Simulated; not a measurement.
# 1T-HgBrI monolayer in a perpendicular field, part 2 of 2

Aim: how the 1T-HgBrI monolayer screens a field along its normal, and what the field does to its bands. A positive field points along +c.

Plane-wave DFT, PBE-D3(BJ), built-in PAW (set soft_1); PAW set soft_1.

So far. Step 2 (Relaxation): The lattice constant a goes from 3.576 to 4.191 Å.

## (3) Atoms held, field 0

A sawtooth potential applies the field, turning back in the middle of the vacuum. With the dipole correction the typed value is the field outside the slab. The induced dipole is small, so the SCF threshold is tight.

The cell differs from the one that the last finished run ended in (c 37.047 → 21.349 Å).

input.yaml reads:

```yaml
crystal:
  lattice:
    - [4.19114129, 0.0, 0.0]
    - [-2.095570645, 3.629634828, 0.0]
    - [0.0, 0.0, 21.3493853055]
  atoms:
    - { symbol: I, position: [0.6666666667, 0.3333333333, 0.4215578046] }
    - { symbol: Hg, position: [0.0, 0.0, 0.5052384078] }
    - { symbol: Br, position: [0.3333333333, 0.6666666667, 0.5784421954] }
kpoints:
  mp_grid: { grid: [18, 18, 1] }
  band_path:
    path: [[0, 0, 0], [0.5, 0, 0], [0.33333333, 0.33333333, 0], [0, 0, 0]]
    npoints: 16
hamiltonian:
  xc: pbe
  dispersion: d3bj
  pseudopotentials: { kind: paw, paw: { folder: soft_1 } }
scf:
  occupations: { method: fermi_dirac, width: 0.02585 }
  convergence: { dr2_threshold: 1.0e-10 }
efield:
  axis: 3
  dipole_correction: true
  ramp_position: 0.97
  ramp_width: 0.06
  amplitude: 0
output:
  dos: { projected: true, e_range: [-6, 5] }
  write_potential: true
  write_density: true
  volumetric_format: npy
  elf: true
```

Started as:

```sh
dft run input.yaml --threads 2 --pin off --max-ram 3072MiB --backend cpu --events-out ev --progress --plain --runs-dir out
```

Numbers of over 12 decimals in the logs are rounded to 6 here.

The log of the run:

```text
[...]
Crystal: 3 atoms, lattice volume = 324.774 Å³
Basis set: ecut = 420 eV, 6281 PW (Γ)
Bands: 27, of which v1, the nominal top of the filled ones, is band 22 counted from 1 (21 counted from 0)
Symmetry: 6 space group operations
[...]
k-points: 37 of 324 (time reversal used)
[...]
SCF iter   1: F=—  HF=-24113.861442 eV  |F-HF|=—  |Δ(HF+E_count)|=         —  Δρ=1.40e-2  dr2=1.68e0  ethr=3.10e-3  p=0.000 e·Å  D=8.28e-9 V/Å  ΔV_dip=-0.00 eV  dr2_dipole=4.68e-3  V_vac-E_F(+/−)=5.08/5.08 eV  ⟨swp⟩=12.8  Hψ=6521  notcnv=0
efield: sawtooth ramp at fractional position 0.9700 (set: `efield.ramp_position`, or a place that a band, a saddle search or an elastic batch's reference lends), width 0.0600; the density the first Hamiltonian is built on has a dipole p = 0.000 e·Å; the dipole correction subtracts the counter field D = 8.28e-9 V/Å, which shifts the + side's vacuum level by -0.00 eV against the − side's; the planar-averaged density in the ramp window peaks in size at 4.1e-7 e/Å³
[...]
SCF iter   2: F=—  HF=-24113.421099 eV  |F-HF|=—  |Δ(HF+E_count)|=   4.40e-1  Δρ=5.92e-3  dr2=9.64e-2  ethr=3.10e-3  p=-0.036 e·Å  D=-1.99e-2 V/Å  ΔV_dip=0.42 eV  dr2_dipole=4.46e-4  V_vac-E_F(+/−)=5.82/5.39 eV  ⟨swp⟩=3.3  Hψ=1952  notcnv=0  defer=36
[...]
SCF iter  11: F=-24113.400114 eV  HF=-24113.400114 eV  |F-HF|=3.64e-12  |Δ(HF+E_count)|=  7.97e-10  Δρ=8.19e-8  dr2=2.97e-11  ethr=1.00e-12  p=-0.040 e·Å  D=-2.22e-2 V/Å  ΔV_dip=0.47 eV  dr2_dipole=1.19e-13  V_vac-E_F(+/−)=5.72/5.24 eV  ⟨swp⟩=12.8  Hψ=3602  notcnv=0
SCF 1 converged in 11 iterations: F = -24113.400114 eV  dr2 = 2.97e-11
[...]
NSCF: frozen V_eff on 49 k-points
efield: sawtooth ramp at fractional position 0.9700 (kept from the solve that this one continues, or follows in the run), width 0.0600; the density the first Hamiltonian is built on has a dipole p = -0.040 e·Å; the dipole correction subtracts the counter field D = -2.22e-2 V/Å, which shifts the + side's vacuum level by +0.47 eV against the − side's; the planar-averaged density in the ramp window peaks in size at 3.8e-7 e/Å³
[...]
SCF converged after 11 iterations
Free energy (F): -24113.400114 eV
[...]
Internal energy: -24113.400114 eV  (E = F + TS)
E sigma→0 (E₀):  -24113.400114 eV
Fermi energy:    -1.744550 eV
Dipole field:    D = -0.022223 V/Å  (p = -0.039886 e·Å, saw-weighted, corrected)
Work function:   Φ+ = 5.7162 eV   Φ− = 5.2418 eV
Levels:          The Fermi level and band energies are counted from a zero that moves with the ramp; work functions are not
[...]
--- Band table (eV; the first three rows and the last of 37) ---
  k-point 0: bands = [... 18 lower, -3.5908, -3.5908, -2.5358, -2.5358, -0.8464, 1.9937, 3.1406, 3.6022, ... 1 higher]
  k-point 1: bands = [... 18 lower, -3.6713, -3.6096, -2.6547, -2.5525, -0.7633, 2.1216, 3.1441, 3.6031, ... 1 higher]
  k-point 2: bands = [... 18 lower, -3.7620, -3.6654, -2.9500, -2.5971, -0.5771, 2.4245, 3.1204, 3.6021, ... 1 higher]
  k-point 36: bands = [... 18 lower, -4.9460, -4.8289, -3.4341, -3.1339, -0.4503, 3.4307, 3.9653, 5.0212, ... 1 higher]
```

The job ended after 25 s (2 threads of Arm Neoverse V2, shared host; peak memory 0.71 GiB; 49 s of CPU time).

This step gave:

- gap on the k-mesh: 1.576 eV
- dipole along the normal: -0.03989 e·Å
- gap along the path: 1.576 eV
- smallest direct gap along the path: 1.689 eV
- step between the vacuum levels: 0.4744 eV
- ionisation energy, upper face: 6.507 eV
- electron affinity, upper face: 4.932 eV
- ionisation energy, lower face: 6.033 eV
- gap, the smaller of path and mesh: 1.576 eV

Running mean over a fixed 2.5 Å (it still follows the layers) of the planar mean; the ramp of the sawtooth is left out. Table of electron's electrostatic potential energy less the Fermi level by z:

```csv
z (Å),electron's electrostatic potential energy less the Fermi level (eV)
2.97,5.24
3.41,5.24
3.85,5.24
4.15,5.24
4.60,5.24
5.04,5.24
5.49,5.23
5.93,5.21
6.23,5.16
6.67,4.94
7.12,4.10
7.56,2.48
8.01,0.731
8.45,-0.960
8.75,-1.81
9.19,-3.13
9.64,-4.22
10.08,-4.39
10.53,-4.03
10.82,-3.93
11.27,-4.35
11.71,-4.15
12.16,-2.64
12.60,-0.887
12.90,0.0848
13.34,1.70
13.79,3.63
14.23,5.05
14.68,5.55
15.12,5.68
15.42,5.70
15.86,5.71
16.31,5.72
16.75,5.72
17.20,5.72
17.49,5.72
17.94,5.72
18.38,5.72
```

The density of states has structure finer than the step of the table below, so its rows give means over 0.2 eV, whole bins alone (the curve runs from -6 to 2.77 eV). Peaks (eV: height): -5.06: 10.7, -2.66: 7.78, -2.03: 7.79, -1.56: 7.75, -1.34: 10.2, 1.28: 9.48, 1.39: 8.23.

The density of states by energy, zero at the Fermi level of the run, which the smearing sets inside the gap; means over each step:

| energy (eV) | density of states (states/eV a cell) |
| --- | --- |
| -5.4 | 0 |
| -5.2 | 1.63 |
| -5.0 | 5.53 |
| -4.8 | 2.23 |
| -4.6 | 0.670 |
| -4.4 | 0 |
| -4.2 | 0 |
| -4.0 | 0 |
| -3.8 | 1.27 |
| -3.6 | 1.86 |
| -3.4 | 2.56 |
| -3.2 | 1.70 |
| -3.0 | 2.65 |
| -2.8 | 3.75 |
| -2.6 | 5.93 |
| -2.4 | 3.45 |
| -2.2 | 2.84 |
| -2.0 | 3.16 |
| -1.8 | 0.537 |
| -1.6 | 5.60 |
| -1.4 | 5.51 |
| -1.2 | 4.09 |
| -1.0 | 2.45 |
| -0.8 | 0.732 |
| -0.6 | 0 |
| -0.4 | 0 |
| -0.2 | 0 |
| 0.0 | 0 |
| 0.2 | 0 |
| 0.4 | 0 |
| 0.6 | 0 |
| 0.8 | 0.630 |
| 1.0 | 1.91 |
| 1.2 | 4.18 |
| 1.4 | 3.94 |
| 1.6 | 0 |

Projected DOS per atom over height of the atomic layer and energy from the Fermi level. Layers: I Hg Br from below.

Ten even steps from '_' (0.00 states/eV) to '@' (3.43 states/eV), each cell a mean:
```
______
______
______
::--..
..::..
______
______
______
______
++__..
@@..++
::__--
--__++
++__%%
--__==
::__::
..__..
______
__..__
::**--
______
______
```
Columns: height of the atomic layer (Å) from 9 to 12.3 (not evenly spaced); rows upwards: energy from the Fermi level (eV) from -5.96 to 2.77.

Electronic bands along the path, in eV, zero at the Fermi level of the run, which the smearing sets inside the gap:

```
  point  band 19  band 20  band 21  band 22  band 23  band 24  band 25  band 26
      Γ    -1.85    -1.85    -0.79    -0.79     0.90     3.74     4.89     5.35
halfway    -2.24    -2.19    -1.66    -1.00     1.36     4.31     5.37     5.83
      M    -2.67    -2.59    -1.37    -1.11     0.78     4.30     5.77     6.23
halfway    -2.94    -2.70    -1.52    -1.35     1.11     4.95     5.73     6.17
      K    -3.20    -3.08    -1.69    -1.39     1.29     5.18     5.71     6.77
halfway    -2.75    -2.12    -1.56    -1.28     1.44     4.85     5.18     5.96
      Γ    -1.85    -1.85    -0.79    -0.79     0.90     3.74     4.89     5.35
```

ELF in the ca plane at fractional y = 0.000, with atoms of Hg within 0.2 Å of it. It is the smooth field of the valence electrons, not physical close to the nuclei.

Ten even steps from '0' (0.00) to '9' (0.76), each cell a mean:
```
00000000000000012357865310000000000000000000
00000000000001112245654211000000000000000000
00000000000135554223432233321000000000000000
00000000002468987522112577653100000000000000
00000000013689999741014899874200000000000000
00000000013689999841015899974200000000000000
00000000012579998631113688863100000000000000
00000000001356776322222355531000000000000000
00000000000012332234543211110000000000000000
00000000000000012356665210000000000000000000
00000000000000002467975310000000000000000000
```
Columns run along c (16.0 Å, from fractional 0.17 to 0.92 of the cell), rows up along a (4.2 Å). Atoms in or near the plane, at fractional coordinates: Hg at (0.51, 0.00).

Valence density in the ca plane at fractional y = 0.000, with atoms of Hg within 0.2 Å of it. It is the smooth field of the valence electrons, not physical close to the nuclei.

Values in units of 1e0 e/Å³, 6 rows by 16 columns, each cell a mean:
```
0.0 0.0 0.0 0.0 0.0 0.0 0.0 0.1 3.7 5.7 0.2 0.0 0.0 0.0 0.0 0.0
0.0 0.0 0.0 0.0 0.0 0.0 0.1 0.2 0.4 0.5 0.1 0.0 0.0 0.0 0.0 0.0
0.0 0.0 0.0 0.0 0.0 0.0 0.2 0.3 0.1 0.1 0.2 0.1 0.0 0.0 0.0 0.0
0.0 0.0 0.0 0.0 0.0 0.0 0.1 0.3 0.1 0.1 0.2 0.1 0.0 0.0 0.0 0.0
0.0 0.0 0.0 0.0 0.0 0.0 0.0 0.1 0.8 1.1 0.1 0.0 0.0 0.0 0.0 0.0
0.0 0.0 0.0 0.0 0.0 0.0 0.0 0.1 5.2 8.0 0.2 0.0 0.0 0.0 0.0 0.0
```
Columns run along c (16.0 Å, from fractional 0.09 to 0.84 of the cell), rows up along a (4.2 Å). Atoms in or near the plane, at fractional coordinates: Hg at (0.51, 0.00).

Electrostatic potential energy in the ca plane at fractional y = 0.000, with atoms of Hg within 0.2 Å of it. With pseudopotentials it is smooth inside the atoms' cores, unlike the true potential.

Values in eV, 6 rows by 16 columns, each cell a mean:
```
  4   4   4   4   4   3   3   1 -23 -28  -2   3   4   4   4   4
  4   4   4   4   4   3   2   0  -5  -7   1   3   4   4   4   4
  4   4   4   4   4   3   0  -3   1   1   0   2   4   4   4   4
  4   4   4   4   4   3   1  -2   1   1   0   2   4   4   4   4
  4   4   4   4   4   3   3   1 -10 -14   1   3   4   4   4   4
  4   4   4   4   4   3   3   0 -25 -29  -3   3   4   4   4   4
```
Columns run along c (16.0 Å, from fractional 0.09 to 0.84 of the cell; values clipped at the 3rd and 97th percentile), rows up along a (4.2 Å). Atoms in or near the plane, at fractional coordinates: Hg at (0.51, 0.00).

The gap is 1.58 eV, with the valence edge 6.51 eV and the conduction edge 4.93 eV under the upper vacuum level. Spin-orbit coupling, left out in this run, matters for the bands of elements this heavy.

## (4) Atoms held, field 0.1 V/Å

Changes to input.yaml since step 3:

```diff
@@ -24,7 +24,6 @@
   dipole_correction: true
-  ramp_position: 0.97
-  ramp_width: 0.06
-  amplitude: 0
+  ramp_position: 0.9485
+  ramp_width: 0.0941
+  amplitude: 0.1
 output:
-  dos: { projected: true, e_range: [-6, 5] }
   write_potential: true
@@ -32,2 +31 @@
   volumetric_format: npy
-  elf: true
```

The log of the run:

```text
[...]
Crystal: 3 atoms, lattice volume = 324.774 Å³
Basis set: ecut = 420 eV, 6281 PW (Γ)
Bands: 27, of which v1, the nominal top of the filled ones, is band 22 counted from 1 (21 counted from 0)
Symmetry: 6 space group operations
[...]
k-points: 37 of 324 (time reversal used)
[...]
k-point 0: bands = [... 18 lower, -3.5796, -3.5796, -2.5492, -2.5492, -0.8491, 1.9862, 2.8675, 3.7567, ... 1 higher]
  k-point 1: bands = [... 18 lower, -3.6599, -3.5985, -2.6679, -2.5658, -0.7659, 2.1141, 2.8831, 3.7848, ... 1 higher]
  k-point 2: bands = [... 18 lower, -3.7573, -3.6549, -2.9624, -2.6099, -0.5796, 2.4178, 2.9110, 3.6223, ... 1 higher]
  k-point 36: bands = [... 18 lower, -4.9467, -4.8300, -3.4314, -3.1438, -0.4536, 3.4170, 3.9559, 4.9960, ... 1 higher]
[key lines of the parts left out:]
SCF converged after 11 iterations
Free energy (F): -24113.398312 eV
Fermi energy:    -1.752748 eV
Dipole field:    D = 0.002148 V/Å  (p = 0.003856 e·Å, saw-weighted, corrected)
```

Wall time 26 s (2 threads); peak memory 0.69 GiB; 51 s of CPU time.

The dipole is 0.00386 e·Å, 0.0437 e·Å from its value without field, and the gap 1.586 eV.

## (5) Single point, field -0.1 V/Å

Changes to input.yaml since step 4:

```diff
@@ -26,3 +26,3 @@
   ramp_width: 0.0941
-  amplitude: 0.1
+  amplitude: -0.1
 output:
```

The log of the run:

```text
[...]
Crystal: 3 atoms, lattice volume = 324.774 Å³
Basis set: ecut = 420 eV, 6281 PW (Γ)
Bands: 27, of which v1, the nominal top of the filled ones, is band 22 counted from 1 (21 counted from 0)
Symmetry: 6 space group operations
[...]
k-points: 37 of 324 (time reversal used)
[...]
k-point 0: bands = [... 18 lower, -3.5990, -3.5990, -2.5188, -2.5188, -0.8409, 2.0017, 3.3296, 3.3884, ... 1 higher]
  k-point 1: bands = [... 18 lower, -3.6794, -3.6175, -2.6381, -2.5358, -0.7578, 2.1290, 3.3263, 3.3995, ... 1 higher]
  k-point 2: bands = [... 18 lower, -3.7625, -3.6729, -2.9341, -2.5808, -0.5717, 2.4279, 3.2493, 3.4764, ... 1 higher]
  k-point 36: bands = [... 18 lower, -4.9425, -4.8243, -3.4331, -3.1205, -0.4436, 3.4464, 3.9762, 5.0410, ... 1 higher]
[key lines of the parts left out:]
SCF converged after 11 iterations
Free energy (F): -24113.406289 eV
Fermi energy:    -1.732967 eV
Dipole field:    D = -0.046580 V/Å  (p = -0.083602 e·Å, saw-weighted, corrected)
```

Elapsed: 26 s, on 2 threads; peak memory 0.68 GiB.

The dipole is -0.0836 e·Å, -0.0437 e·Å from its value without field, and the gap 1.565 eV.

## (6) Response, atoms held

This step: plane-wave DFT, PBE-D3(BJ), built-in PAW (set soft_1); response to a field along the normal, atoms held; PAW set soft_1.

The dipoles give the slope, and the difference of two potentials shows where the field is screened.

This step gave:

| Property | Result |
| --- | --- |
| equivalent conductor thickness p/(ε₀AE) | 5.202 Å |
| distance between the outer atoms | 3.349 Å |

Table of dipole of the cell by applied field:

```
applied field (V/Å)  dipole of the cell (e·Å)
            -0.1000                   -0.0836
             0.0000                   -0.0399
             0.1000                   0.00386
```

Local field over the applied field, running mean. From the potentials at -0.1 and 0.1 V/Å; running mean over 2.5 Å. The local field over applied field by z:

| z (Å) | local field over applied field |
| --- | --- |
| 4.5 | 0.998 |
| 5.0 | 0.995 |
| 5.5 | 0.985 |
| 6.0 | 0.958 |
| 6.5 | 0.895 |
| 7.0 | 0.775 |
| 7.5 | 0.614 |
| 8.0 | 0.439 |
| 8.5 | 0.273 |
| 9.0 | 0.150 |
| 9.5 | 0.0960 |
| 10.0 | 0.0881 |
| 10.5 | 0.0925 |
| 11.0 | 0.104 |
| 11.5 | 0.127 |
| 12.0 | 0.172 |
| 12.5 | 0.270 |
| 13.0 | 0.420 |
| 13.5 | 0.590 |
| 14.0 | 0.750 |
| 14.5 | 0.878 |
| 15.0 | 0.952 |
| 15.5 | 0.983 |
| 16.0 | 0.995 |
| 16.5 | 0.998 |
| 17.0 | 1.000 |

Electrons, planar mean, per unit field. The induced electron density by z:

| z (Å) | induced electron density (e/Å³ per V/Å) |
| --- | --- |
| 4.00 | 1.8e-6 |
| 4.30 | 3.8e-6 |
| 4.74 | 1.1e-5 |
| 5.04 | 2.3e-5 |
| 5.49 | 6.4e-5 |
| 5.78 | 1.2e-4 |
| 6.23 | 3.1e-4 |
| 6.52 | 5.7e-4 |
| 6.82 | 9.9e-4 |
| 7.26 | 0.00206 |
| 7.56 | 0.00294 |
| 8.01 | 0.00333 |
| 8.30 | 0.00223 |
| 8.75 | 0.00119 |
| 9.04 | 6.8e-4 |
| 9.34 | 2.0e-4 |
| 9.79 | -4.3e-4 |
| 10.08 | -7.6e-4 |
| 10.53 | -6.2e-4 |
| 10.82 | 6.5e-5 |
| 11.27 | 6.2e-4 |
| 11.56 | 4.2e-4 |
| 12.01 | -6.1e-4 |
| 12.31 | -0.00101 |
| 12.60 | -0.00140 |
| 13.05 | -0.00294 |
| 13.34 | -0.00336 |
| 13.79 | -0.00226 |
| 14.08 | -0.00141 |
| 14.53 | -6.0e-4 |
| 14.83 | -3.2e-4 |
| 15.12 | -1.7e-4 |
| 15.57 | -6.0e-5 |
| 15.86 | -2.9e-5 |
| 16.31 | -9.7e-6 |
| 16.61 | -4.6e-6 |
| 17.05 | -1.5e-6 |
| 17.35 | -6.8e-7 |

The smaller of the gaps on the path and on the k-mesh, counted as 0 under 0.03 eV. The gap by applied field:

```csv
applied field (V/Å),gap (eV)
-0.1000,1.57
0.0000,1.58
0.1000,1.59
```

By hand: between -0.1 and 0.1 V/Å the dipole changes by 0.08746 e·Å, a slope of 0.4373 e·Å²/V. A perfect conductor of thickness t has p = ε₀AEt, so t = 180.95 × 0.4373 / 15.212 = 5.20 Å (e/ε₀ = 180.95 V·Å, A in Å²).

The induced dipole is that of a conductor 5.20 Å thick.

## (7) Outcome

```json
{"gap without field": "1.58 eV", "ionisation energy, upper face": "6.51 eV", "electron affinity, upper face": "4.93 eV", "step between the vacuum levels": "0.474 eV", "equivalent conductor thickness, atoms held": "5.20 Å"}
```

The induced dipole equals that of a perfect conductor 5.20 Å thick, while the outer atoms lie 3.35 Å apart; an out-of-plane ε follows only once a thickness t is chosen, by 1 − 1/ε = 5.20 Å / t. The two faces differ: the vacuum level above lies 0.47 eV higher than the one below. The gap goes from 1.58 eV to 1.57 eV at -0.1 V/Å. Semilocal functionals give gaps that are too small, and excitons are not included. Spin-orbit coupling is left out, which matters for the bands of elements this heavy.

[Logs are printed without paths, hosts, clocks, repeated set-up lines and the standing remarks that a program may print on its own settings, such as how far it seeks lower states.]

[Hosts, paths, dates, database ids (printed as entryN), source tags and the programs' standing remarks are cut or masked in the printed files.]

[Maps of the electrostatic potential energy from the program leave out the sawtooth potential of an applied field or a dipole correction, so their vacuum need not be flat; planar profiles and work functions include it.]
